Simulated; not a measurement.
# BiTeBr (2H monolayer (Janus)): the gap up the ladder of methods, part 2 of 2

Wanted: a ladder of band gaps for BiTeBr (2H monolayer (Janus)), from density functionals to G0W0.

Density functionals, hybrids and G0W0, plane waves, PAW. Known limits of the many-body steps: finite bands, screening cutoff and k mesh; no spin-orbit coupling in G0W0; screening cutoff under 40 eV in some runs.

So far. Step 5 (PBE0 on the 3×3×1 mesh): Over mesh and listed points the gap is 3.140 eV, from k = Γ to k = (0.333, 0.333, 0.000). The least direct gap found is 3.646 eV, at k = Γ. PBE0 against HSE06: 3.140 − 2.453 = +0.687 eV, with the same mesh, files and cutoff, and both edges at the same k points. The program's warnings for this run: xc potential rough in thin density.

In doubt: masses and optical values from hybrid runs of this build are listed as unsure, which bears on the screening that GW takes from such a start.

**7. G0W0@HSE06, 6×6×1 mesh, 295 empty bands, screening to 42 eV**

This step: G0W0 on HSE06, plane waves, PAW.

Contents of input.yaml:

```yaml
crystal:
  lattice:
    - [4.2283714997, 0.0, 0.0]
    - [-2.1141857498, 3.6618771354, 0.0]
    - [0.0, 0.0, 30.9]
  atoms:
    - { symbol: Bi, position: [0.3333333333, 0.6666666667, 0.5025204869] }
    - { symbol: Te, position: [0.6666666667, 0.3333333333, 0.5623106309] }
    - { symbol: Br, position: [0.6666666667, 0.3333333333, 0.4376893691] }
  periodic: [true, true, false]
kpoints:
  mp_grid: { grid: [6, 6, 1] }
hamiltonian:
  xc: hse06
scf:
  occupations: { method: fixed }
gw:
  n_empty_bands: 295
  ecut_chi: 42.0
  qp_bands: [v2, c2]
  qp_kpoints: band_edges
  screening: { model: contour_deformation }
```

On the command line:

```sh
> dft run input.yaml --threads 8 --pin off --max-ram 13824MiB --backend cpu --events-out ev --progress --plain --runs-dir out
```

Numbers of over 12 decimals in the logs are rounded to 6 here.

The log of the run:

```text
[...]
Crystal: 3 atoms, lattice volume = 478.449 Å³
Basis set: ecut = 420 eV, 9301 PW (Γ)
Bands: 23, of which v1, the nominal top of the filled ones, is band 19 counted from 1 (18 counted from 0)
Symmetry: 6 space group operations
[...]
k-points: 7 of 36 (time reversal used)
[...]
SCF iter   1: F=—  HF=-22160.836937 eV  |F-HF|=—  |Δ(HF+E_count)|=         —  Δρ=1.63e-3  dr2=1.35e-1  ethr=1.77e-3  ⟨swp⟩=15.9  Hψ=773  notcnv=1
[...]
1    20     -4.1319    -9.0719    -2.6092   -12.2782  0.7804    -3.5272    -3.5348  root
     1    21     -3.3247    -9.9246    -2.8238   -13.4448  0.7637    -2.6151    -2.6284  root
[...]
6    18     -7.4764   -16.8671     1.7119   -15.1038  0.7453    -7.5278    -7.5277  root
     6    19     -7.3849   -17.3029     2.0422   -15.2114  0.7387    -7.4343    -7.4342  root
     6    20     -4.3742    -8.7677    -2.5045   -11.8489  0.7754    -3.7904    -3.7974  root
     6    21     -2.2876    -9.7146    -3.0006   -13.3936  0.7522    -1.5925    -1.6093  root
[key lines of the parts left out:]
Free energy (F): -22170.758163 eV
Fermi energy:    -6.806886 eV
```

Elapsed: 4.1 min, on 8 threads of Arm Neoverse V2, shared host; peak memory 7.5 GiB.

This step gave:

- bands summed: 314
- plane waves in the screening matrix: 285
- G0W0 gap over the corrected points: 3.014 eV
- k of the valence top: 0, 0, 0
- k of the conduction bottom: 0.3333, 0.3333, 0
- starting gap on the mesh: 2.433 eV
- Z at the valence top: 0.7617
- Z at the conduction bottom: 0.7754
- least direct G0W0 gap over the corrected points: 3.460 eV

Over all 7 irreducible mesh points the G0W0 gap is 3.014 eV, from k = Γ to k = (0.333, 0.333, 0.000). The HSE06 gap of this run on the mesh is 2.433 eV. The two states that bound the G0W0 gap lie that far apart at the start, so the correction of the gap is 3.014 − 2.433 = +0.581 eV. G0W0@HSE06 against G0W0@PBE with 314 bands (a further run, in the table below): 3.014 − 2.679 = +0.335 eV, with the same mesh, files and cutoffs, and both edges at the same k points.

**8. Gap and time by level**

Each gap is the least one over the points named; times are wall times on shared hosts, not benchmarks. A G0W0 time includes the run's own self-consistent start. Runs with listed points see these and the mesh alone, so an edge that moves elsewhere is missed. Rows marked * are further runs, not shown as steps, whose inputs differ from the G0W0 step on the same start in the columns given; solver thresholds can differ too.

| level | mesh | files, cutoff | bands summed, screening | points | gap (eV) | valence top | conduction bottom | least direct gap (eV) | time |
| --- | --- | --- | --- | --- | --- | --- | --- | --- | --- |
| PBE | 6×6×1 | soft_2 PAW, 420 eV | - | mesh and path | 1.859 | Γ | (0.333, 0.333, 0.000) | 2.244 | 3.3 s |
| PBE+SOC | 6×6×1 | soft_2 PAW, 420 eV | - | mesh and path | 0.813 | Γ | Γ | 0.813 | 20 s |
| HSE06 | 3×3×1 | soft_2 PAW, 420 eV | - | mesh and listed points | 2.453 | Γ | (0.333, 0.333, 0.000) | 2.958 | 20 s |
| PBE0 | 3×3×1 | soft_2 PAW, 420 eV | - | mesh and listed points | 3.140 | Γ | (0.333, 0.333, 0.000) | 3.646 | 19 s |
| G0W0@PBE* | 6×6×1 | soft_2 PAW, 420 eV | 123, 21 eV | all 7 irreducible mesh points | 2.597 | Γ | (0.333, 0.333, 0.000) | 3.108 | 16 s |
| G0W0@PBE* | 6×6×1 | soft_2 PAW, 420 eV | 314, 42 eV | all 7 irreducible mesh points | 2.679 | Γ | (0.333, 0.333, 0.000) | 3.153 | 61 s |
| G0W0@PBE | 6×6×1 | soft_2 PAW, 420 eV | 655, 70 eV | all 7 irreducible mesh points | 2.768 | Γ | (0.333, 0.333, 0.000) | 3.200 | 4.7 min |
| G0W0@PBE* | 6×6×1 | soft_2 PAW, 420 eV | 1187, 105 eV | all 7 irreducible mesh points | 2.802 | Γ | (0.333, 0.333, 0.000) | 3.222 | 24 min |
| G0W0@PBE* | 3×3×1 | soft_2 PAW, 420 eV | 314, 42 eV | all 3 irreducible mesh points | 2.462 | Γ | (0.333, 0.333, 0.000) | 2.965 | 21 s |
| G0W0@HSE06 | 6×6×1 | soft_2 PAW, 420 eV | 314, 42 eV | all 7 irreducible mesh points | 3.014 | Γ | (0.333, 0.333, 0.000) | 3.460 | 4.1 min |

**9. What came out**

- PBE, over mesh and path: 1.859 eV
- PBE+SOC, over mesh and path: 0.813 eV
- HSE06, over mesh and listed points: 2.453 eV
- PBE0, over mesh and listed points: 3.140 eV
- G0W0@PBE (655 bands, 6×6×1), over all 7 irreducible mesh points: 2.768 eV
- G0W0@HSE06, over all 7 irreducible mesh points: 3.014 eV
- known limits: finite bands, screening cutoff and k mesh; no spin-orbit coupling in G0W0; screening cutoff under 40 eV in some runs

In words: The rows run from 0.813 eV (PBE+SOC) to 3.140 eV (PBE0). They differ in mesh, bands and screening cutoff of G0W0 and the points over which the gap was sought as well as in level, so only pairs that share these are like for like. PBE0 against HSE06: 3.140 − 2.453 = +0.687 eV, with the same mesh, files and cutoff, and both edges at the same k points. G0W0@HSE06 against G0W0@PBE with 314 bands: 3.014 − 2.679 = +0.335 eV, with the same mesh, files and cutoffs, and both edges at the same k points. G0W0@PBE (655 bands, 6×6×1) moves the gap of its own start on the mesh by 2.768 − 1.859 = +0.909 eV, between the same two levels. Both edges that PBE shows over mesh and path lie at k points where levels were corrected. Levels at other points were not corrected, so a lower G0W0 gap elsewhere in the zone is not ruled out. G0W0@HSE06 moves the gap of its own start on the mesh by 3.014 − 2.433 = +0.581 eV, between the same two levels. Both edges that HSE06 shows over mesh and listed points lie at k points where levels were corrected. Levels at other points were not corrected, so a lower G0W0 gap elsewhere in the zone is not ruled out. What spin-orbit coupling does to the G0W0 levels was not computed, so no sum with the G0W0 gap is formed. For G0W0@PBE: from 123 bands and 21 eV to 1187 bands and 105 eV the gap moves by 2.802 − 2.597 = +0.205 eV (rung by rung 2.597, 2.679, 2.768, 2.802 eV); bands and screening cutoff rise together, so their parts are not told apart. A line in one over the bands through the two highest rungs gives 2.802 + (2.802 − 2.768) × 655 / (1187 − 655) = 2.844 eV, and through the pair below 2.768 + (2.768 − 2.679) × 314 / (655 − 314) = 2.850 eV. The two agree within 0.03 eV and the same two states bound the gap in each rung, so 2.844 eV is taken as an estimate of the limit on this mesh. The other G0W0 rows are shown at one basis each (314 bands), so their distance from the limit is not known here. With the 3×3×1 mesh in place of the 6×6×1 mesh and all else as in the G0W0@PBE row with 314 bands, the gap differs by 2.462 − 2.679 = −0.217 eV, and that of the start by 1.844 − 1.859 = −0.015 eV. The G0W0 runs are scalar-relativistic. G0W0 is shown with one set of atomic data (soft_2 PAW), so the error from the files is not known here. A screening cutoff under 40 eV is crude: G0W0@PBE with 123 bands at 21 eV.

[Paths, hosts, dates, memory and timing lines, banners, echoed tables and standing remarks are left out of the program output.]

[Logs are printed without paths, hosts, clocks, repeated set-up lines and the standing remarks that a program may print on its own settings, such as how far it seeks lower states.]

[Runs of the session that timed out or met a known fault of the program may be left out.]

[Cells called generated may have been cut or substituted from an entry of the Crystallography Open Database or the Materials Project.]

[Hosts, paths, dates, database ids (printed as entryN), source tags and the programs' standing remarks are cut or masked in the printed files.]
